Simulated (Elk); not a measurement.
**SrVO3: moments or none**

Aim: find out whether SrVO3 carries moments when they start parallel, and what they gain.

Main program and level: Elk 11.2.3 (patched build); PBE with U = 4.90 eV, J = 0.90 eV on V d; all-electron APW+lo, Dirac cores, scalar-relativistic bands.

### Step 1. The starting structure

Symmetry: Pm-3m, No. 221, cubic system. Conventional cell: a = 3.841 Å, b = 3.841 Å, c = 3.841 Å, α = 90.00°, β = 90.00°, γ = 90.00°. Nearest to Sr lie 12 O at 2.72 Å. Nearest to V lie 6 O at 1.92 Å. Nearest to O lie 2 V at 1.92 Å and 4 Sr at 2.72 Å. Farther neighbours and most contacts between anions are not listed.

Coordinates:

```cif
data_structure
_symmetry_space_group_name_H-M 'P 1'
_symmetry_Int_Tables_number 1
_cell_length_a 3.8409
_cell_length_b 3.8409
_cell_length_c 3.8409
_cell_angle_alpha 90.000
_cell_angle_beta 90.000
_cell_angle_gamma 90.000
_cell_volume 56.66
loop_
_atom_site_label
_atom_site_type_symbol
_atom_site_fract_x
_atom_site_fract_y
_atom_site_fract_z
_atom_site_occupancy
Sr1 Sr 0.50000 0.50000 0.50000 1
V2 V 0.00000 0.00000 0.00000 1
O3 O 0.50000 0.00000 0.00000 1
O4 O 0.00000 0.50000 0.00000 1
O5 O 0.00000 0.00000 0.50000 1
```

### Step 2. Run 1 (ferro +)

Parallel moments need no larger cell; this start tests for a ferromagnetic state only. A Hubbard U of customary size acts on the open shell; it was not fitted to this crystal.

Moments are seeded by fields in the spheres (the last three columns under atoms), set against the wanted direction and reduced each loop.

The input, elk.in:

```
tasks
  0

xctype
  20

rgkmax
  7.0

nempty
  12

swidth
  0.003

reducebf
  0.6

epsengy
  1e-05

maxscl
  100

lmaxi
  2

spinpol
  .true.

sppath
  './'

avec
  7.25824907208 0.00000000000 0.00000000000
  0.00000000000 7.25824907208 0.00000000000
  0.00000000000 0.00000000000 7.25824907208

atoms
  3
  'Sr.in'
  1
  0.5000000000 0.5000000000 0.5000000000   0.000000 0.000000 0.000000
  'V.in'
  1
  0.0000000000 0.0000000000 0.0000000000   0.000000 0.000000 -0.150000
  'O.in'
  3
  0.5000000000 0.0000000000 0.0000000000   0.000000 0.000000 0.000000
  0.0000000000 0.5000000000 0.0000000000   0.000000 0.000000 0.000000
  0.0000000000 0.0000000000 0.5000000000   0.000000 0.000000 0.000000

ngridk
  6 6 6

dft+u
  1 1
  2 2 0.180072 0.033074
```

The run is started by

```
> OMP_NUM_THREADS=4 elk
```

Numbers of over 12 decimals in the logs are rounded to 6 here.

Output:

```text
Warning(gndstate): forces or DFT+U at lmaxo under 8 : 6
  [figures from our tests cut]: type lmaxo 8 and lmaxapw 10

--- INFO.OUT ---
┌─────────────────────────┐
│ Elk code version 11.2.3 │
└─────────────────────────┘

All units are atomic (Hartree, Bohr, etc.)

┌─────────────────────────────────────────────────┐
│ Ground-state run starting from atomic densities │
└─────────────────────────────────────────────────┘

Lattice vectors :
   7.258249072       0.000000000       0.000000000
   0.000000000       7.258249072       0.000000000
   0.000000000       0.000000000       7.258249072

Reciprocal lattice vectors :
  0.8656612972       0.000000000       0.000000000
   0.000000000      0.8656612972       0.000000000
   0.000000000       0.000000000      0.8656612972

Unit cell volume      :    382.3803811
Brillouin zone volume :   0.6487001574

Muffin-tin inner radius fraction :   0.1000000000E-01

Nuclei treated as point charges

Species : 1 (Sr)
 parameters loaded from : Sr.in
 name : strontium
 nuclear charge    :   -38.00000000
 electronic charge :    38.00000000
 atomic mass :    159721.4892
 muffin-tin radius :    2.600000000
 number of radial points in muffin-tin :   1193
 inner part over the whole radius :   0.9909106339E-02
 number on inner part of muffin-tin    :    847
 approximate nuclear radius :   0.8067967193E-04
 number of mesh points to nuclear radius :    415
 atomic positions (lattice), magnetic fields (Cartesian) :
  1 :   0.00000000  0.00000000  0.00000000    0.00000000  0.00000000  0.00000000

Species : 2 (V)
 parameters loaded from : V.in
 name : vanadium
 nuclear charge    :   -23.00000000
 electronic charge :    23.00000000
 atomic mass :    92860.67382
 muffin-tin radius :    2.045214021
 number of radial points in muffin-tin :    993
 inner part over the whole radius :   0.9928301697E-02
 number on inner part of muffin-tin    :    696
 approximate nuclear radius :   0.6897515165E-04
 number of mesh points to nuclear radius :    330
 atomic positions (lattice), magnetic fields (Cartesian) :
  1 :   0.50000000  0.50000000  0.50000000    0.00000000  0.00000000 -0.15000000

Species : 3 (O)
 parameters loaded from : O.in
 name : oxygen
 nuclear charge    :   -8.000000000
 electronic charge :    8.000000000
 atomic mass :    29165.12205
 muffin-tin radius :    1.533910515
 number of radial points in muffin-tin :    593
 inner part over the whole radius :   0.9965409012E-02
 number on inner part of muffin-tin    :    406
 approximate nuclear radius :   0.5115538663E-04
 number of mesh points to nuclear radius :    175
 atomic positions (lattice), magnetic fields (Cartesian) :
  1 :   0.00000000  0.50000000  0.50000000    0.00000000  0.00000000  0.00000000
  2 :   0.50000000  0.00000000  0.50000000    0.00000000  0.00000000  0.00000000
  3 :   0.50000000  0.50000000  0.00000000    0.00000000  0.00000000  0.00000000

Total number of atoms per unit cell :    5
Total muffin-tin volume :    154.8103782
 ratio of muffin-tin to unit cell volume :   0.4048596264

Spin treatment :
 spin-polarised
 global magnetic field (Cartesian) :    0.000000000       0.000000000       0.000000000
 collinear magnetisation in z-direction

Number of Bravais lattice symmetries :   48
Number of crystal symmetries         :   48
Crystal has inversion symmetry
Real symmetric eigensolver will be used

k-point grid :      6     6     6
k-point offset :    0.000000000       0.000000000       0.000000000
k-point set is reduced with full crystal symmetry group
Total number of k-points :       20

Muffin-tin radius times maximum |G+k| :    7.000000000
 using average radius
Maximum |G+k| for APW functions       :    3.785033636
Maximum (1/2)|G+k|²                   :    7.163239812
Maximum |G| for potential and density :    12.00000000
Constant for pseudocharge density :    8
 order of it for each species :   15  15  15
 order of it for pair densities of each species (exact exchange by exxq0 0: 15) :   15  12   5
Radial integration step length :    1

G-vector grid sizes :     28    28    28
Number of G-vectors :    11075

Maximum angular momentum used for
 APW functions            :    8
 outer part of muffin-tin :    6
 inner part of muffin-tin :    2

Total nuclear charge    :   -85.00000000
Total core charge       :    44.00000000
Total valence charge    :    41.00000000
Total excess charge     :    0.000000000
Total electronic charge :    85.00000000

Effective Wigner radius, rₛ :    1.024069321

Number of empty states         :     60
Total number of valence states :    162
Total number of core states    :     44

Third-order local-orbitals added for an l without core states : T
Total number of local-orbitals :     50

Exchange-correlation functional :     20     0     0
 Perdew-Burke-Ernzerhof, Phys. Rev. Lett. 77, 3865 (1996)
 gradient requirement :    1
 generalised gradient approximation (GGA)

DFT+U calculation
 fully localised limit (FLL)
 see Phys. Rev. B 52, R5467 (1995)
 species : 2 (V), l = 2, U =   0.18007200, J =   0.03307400

Smearing type :    3
 Fermi-Dirac
Smearing width :   0.3000000000E-02
Effective electronic temperature (K) :    947.3250744

Mixing type :    3
 Broyden mixing, J. Phys. A: Math. Gen. 17, L317 (1984)

Kohn-Sham potential initialised from atomic data

┌──────────────────────────────┐
│ Self-consistent loop started │
└──────────────────────────────┘

┌─────────────────┐
│ Loop number : 1 │
└─────────────────┘

Energies :
 Fermi                       :     0.230088
 sum of occupied eigenvalues :     -2542.0133794565
 electron kinetic            :      4459.1031140364
 core electron kinetic       :      4279.7112033844
 Coulomb                     :     -8638.3928090276
 Coulomb potential           :     -6768.6978456570
 nuclear-nuclear             :     -615.62046887511
 electron-nuclear            :     -9291.2509210086
 Hartree                     :      1268.4785808561
 Madelung                    :     -5254.0438861991
 xc potential                :     -232.38164536513
 xc effective B-field        :    -0.21754269980243E-01
 external B-field            :      0.000000
 exchange                    :     -172.99469630377
 correlation                 :     -3.741017
 DFT+U                       :     0.27079384204160E-01
 electron entropic           :    -0.14736690591170E-02
 total energy                :     -4355.9998022966
 (external B-field energy excluded from total)

Density of states at Fermi energy :    50.97697130
 (states/Hartree/unit cell)

Estimated indirect band gap :   0.1240661295E-02
 from k-point 8 to k-point 9
Estimated direct band gap   :   0.1697135095E-02
 at k-point 8

Charges :
 core                        :    44.00000000
[...]
total in muffin-tins        :   0.8238083946
 total moment                :   0.9969860418

┌─────────────────┐
│ Loop number : 2 │
└─────────────────┘

Energies :
 Fermi                       :     0.248109
 sum of occupied eigenvalues :     -2541.9179572717
 electron kinetic            :      4460.0548953854
 core electron kinetic       :      4280.4781478787
 Coulomb                     :     -8638.1682001331
 Coulomb potential           :     -6769.0917538597
 nuclear-nuclear             :     -615.62046887511
 electron-nuclear            :     -9290.3903059725
 Hartree                     :      1267.8425747145
 Madelung                    :     -5253.6223232032
 xc potential                :     -232.84503605305
 xc effective B-field        :    -0.22104075576785E-01
 external B-field            :      0.000000
 exchange                    :     -172.98312933802
 correlation                 :     -3.740168
 DFT+U                       :     0.24867550613573E-01
 electron entropic           :    -0.14440903903165E-02
 total energy                :     -4354.8131790929
 (external B-field energy excluded from total)

Density of states at Fermi energy :    50.24313296
 (states/Hartree/unit cell)

Estimated indirect band gap :   0.1194769016E-02
 from k-point 8 to k-point 9
Estimated direct band gap   :   0.1480199481E-02
 at k-point 8

Charges :
 core                        :    44.00000000
 valence                     :    41.00000000
 interstitial                :    6.856079434
 muffin-tins (core leakage)
  species : 1 (Sr)
   atom 1                    :    35.89336461     (  0.2947156359E-04)
  species : 2 (V)
   atom 1                    :    19.73935163     ( -0.2052991412E-06)
  species : 3 (O)
   atom 1                    :    7.503734775     ( -0.2394529330E-07)
   atom 2                    :    7.503734775     ( -0.2394529330E-07)
   atom 3                    :    7.503734775     ( -0.2394529330E-07)
 total in muffin-tins        :    78.14392057
 total calculated charge     :    84.99948676
 total charge                :    85.00000000
 error                       :   0.5132442147E-03

Moments :
 interstitial                :   0.1865901934
 muffin-tins
  species : 1 (Sr)
   atom 1                    :   0.6996750331E-02
  species : 2 (V)
   atom 1                    :   0.8530834171
  species : 3 (O)
   atom 1                    :  -0.1558677693E-01
   atom 2                    :  -0.1558677693E-01
   atom 3                    :  -0.1558677693E-01
 total in muffin-tins        :   0.8133198367
 total moment                :   0.9999100301

RMS change in Kohn-Sham potential (target) :    2.717962016     (  0.1000000000E-05)
Absolute change in total energy (target)   :    1.186623204     (  0.1000000000E-04)

[... loops 3 to 23 left out ...]

┌──────────────────┐
│ Loop number : 24 │
└──────────────────┘

Energies :
 Fermi                       :     0.324127
 sum of occupied eigenvalues :     -2532.2057087635
 electron kinetic            :      4460.3366632731
 core electron kinetic       :      4279.0154765322
 Coulomb                     :     -8639.0476699504
 Coulomb potential           :     -6763.4005241420
 nuclear-nuclear             :     -615.62046887511
 electron-nuclear            :     -9297.7001642153
 Hartree                     :      1274.2729631400
 Madelung                    :     -5257.3474078794
 xc potential                :     -229.11199994587
 xc effective B-field        :    -0.29848157426228E-01
 external B-field            :      0.000000
 exchange                    :     -172.66363648389
 correlation                 :     -3.762114
 DFT+U                       :     0.53681686942678E-01
 electron entropic           :    -0.16787159810641E-02
 total energy                :     -4355.0847539068
 (external B-field energy excluded from total)

Density of states at Fermi energy :    59.80378186
 (states/Hartree/unit cell)

Estimated indirect band gap :   0.1933459524E-01
 from k-point 13 to k-point 8
Estimated direct band gap   :   0.2299959471E-01
 at k-point 12

Charges :
 core                        :    44.00000000
 valence                     :    41.00000000
 interstitial                :    7.309089219
 muffin-tins (core leakage)
  species : 1 (Sr)
   atom 1                    :    36.02690258     (  0.2838284580E-04)
  species : 2 (V)
   atom 1                    :    20.68994078     ( -0.2057029942E-06)
  species : 3 (O)
   atom 1                    :    6.991355809     ( -0.1698421981E-07)
   atom 2                    :    6.991355809     ( -0.1698421981E-07)
   atom 3                    :    6.991355809     ( -0.1698421981E-07)
 total in muffin-tins        :    77.69091078
 total calculated charge     :    84.99968167
 total charge                :    85.00000000
 error                       :   0.3183311870E-03

Moments :
 interstitial                :   0.1222423775
 muffin-tins
  species : 1 (Sr)
   atom 1                    :  -0.2544316164E-02
  species : 2 (V)
   atom 1                    :    1.017334724
  species : 3 (O)
   atom 1                    :  -0.4569767039E-01
   atom 2                    :  -0.4569767039E-01
   atom 3                    :  -0.4569767039E-01
 total in muffin-tins        :   0.8776973972
 total moment                :   0.9999397746

RMS change in Kohn-Sham potential (target) :   0.5363981534E-06 (  0.1000000000E-05)
Absolute change in total energy (target)   :   0.9388392755E-05 (  0.1000000000E-04)

Convergence targets achieved

┌──────────────────┐
│ Loop number : 25 │
└──────────────────┘

Energies :
 Fermi                       :     0.324128
 sum of occupied eigenvalues :     -2532.2056915486
 electron kinetic            :      4460.3366635380
 core electron kinetic       :      4279.0154840741
 Coulomb                     :     -8639.0476520869
 Coulomb potential           :     -6763.4005441821
 nuclear-nuclear             :     -615.62046887511
 electron-nuclear            :     -9297.7001073517
 Hartree                     :      1274.2729241399
 Madelung                    :     -5257.3473799958
 xc potential                :     -229.11196268226
 xc effective B-field        :    -0.29848311239974E-01
 external B-field            :      0.000000
 exchange                    :     -172.66363563296
 correlation                 :     -3.762114
 DFT+U                       :     0.53681557790031E-01
 electron entropic           :    -0.16787159392453E-02
 total energy                :     -4355.0847349765
 (external B-field energy excluded from total)

Density of states at Fermi energy :    59.80377983
 (states/Hartree/unit cell)

Estimated indirect band gap :   0.1933457818E-01
 from k-point 13 to k-point 8
Estimated direct band gap   :   0.2299958207E-01
 at k-point 12

Charges :
 core                        :    44.00000000
 valence                     :    41.00000000
 interstitial                :    7.309089654
 muffin-tins (core leakage)
  species : 1 (Sr)
   atom 1                    :    36.02690297     (  0.2838284455E-04)
  species : 2 (V)
   atom 1                    :    20.68993601     ( -0.2057035982E-06)
  species : 3 (O)
   atom 1                    :    6.991357123     ( -0.1698439922E-07)
   atom 2                    :    6.991357123     ( -0.1698439922E-07)
   atom 3                    :    6.991357123     ( -0.1698439922E-07)
 total in muffin-tins        :    77.69091035
 total calculated charge     :    84.99968167
 total charge                :    85.00000000
 error                       :   0.3183313065E-03

Moments :
 interstitial                :   0.1222415733
 muffin-tins
  species : 1 (Sr)
   atom 1                    :  -0.2544325580E-02
  species : 2 (V)
   atom 1                    :    1.017338331
  species : 3 (O)
   atom 1                    :  -0.4569860073E-01
   atom 2                    :  -0.4569860073E-01
   atom 3                    :  -0.4569860073E-01
 total in muffin-tins        :   0.8776982032
 total moment                :   0.9999397765

┌──────────────────────────────┐
│ Self-consistent loop stopped │
└──────────────────────────────┘

Warning : forces or DFT+U at lmaxo under 8 : 6

Wrote STATE.OUT
```

It took 3.2 min on 4 threads of Arm Neoverse N1, shared host; peak memory 0.31 GiB.

Spin moment in the muffin-tin sphere by atom:

```
atom  spin moment in the muffin-tin sphere (μB)
 Sr1                                       0.00
  V2                                       1.02
  O3                                      -0.05
  O4                                      -0.05
  O5                                      -0.05
```

This step gave:

| Property | Result |
| --- | --- |
| density of states at the Fermi level | 2.198 states/eV/cell |
| moment between the spheres | 0.1222 μB |
| magnetization | 0.9999 μB |
| final state | ferromagnetic |

After 25 cycles the largest moment stands at 1.02 μB.

(Continued in part 2 of 3.)

[Logs and program files are shortened in this print: banners, set-up blocks, solver, clock and traceback lines can be left out without a mark of their own.]

[Logs are printed without paths, hosts, clocks, repeated set-up lines and the standing remarks that a program may print on its own settings, such as how far it seeks lower states.]

[Hosts, paths, dates, database ids (printed as entryN), source tags and the programs' standing remarks are cut or masked in the printed files.]

[Where a cell is said to come from a database of computed structures, the database is the Materials Project.]
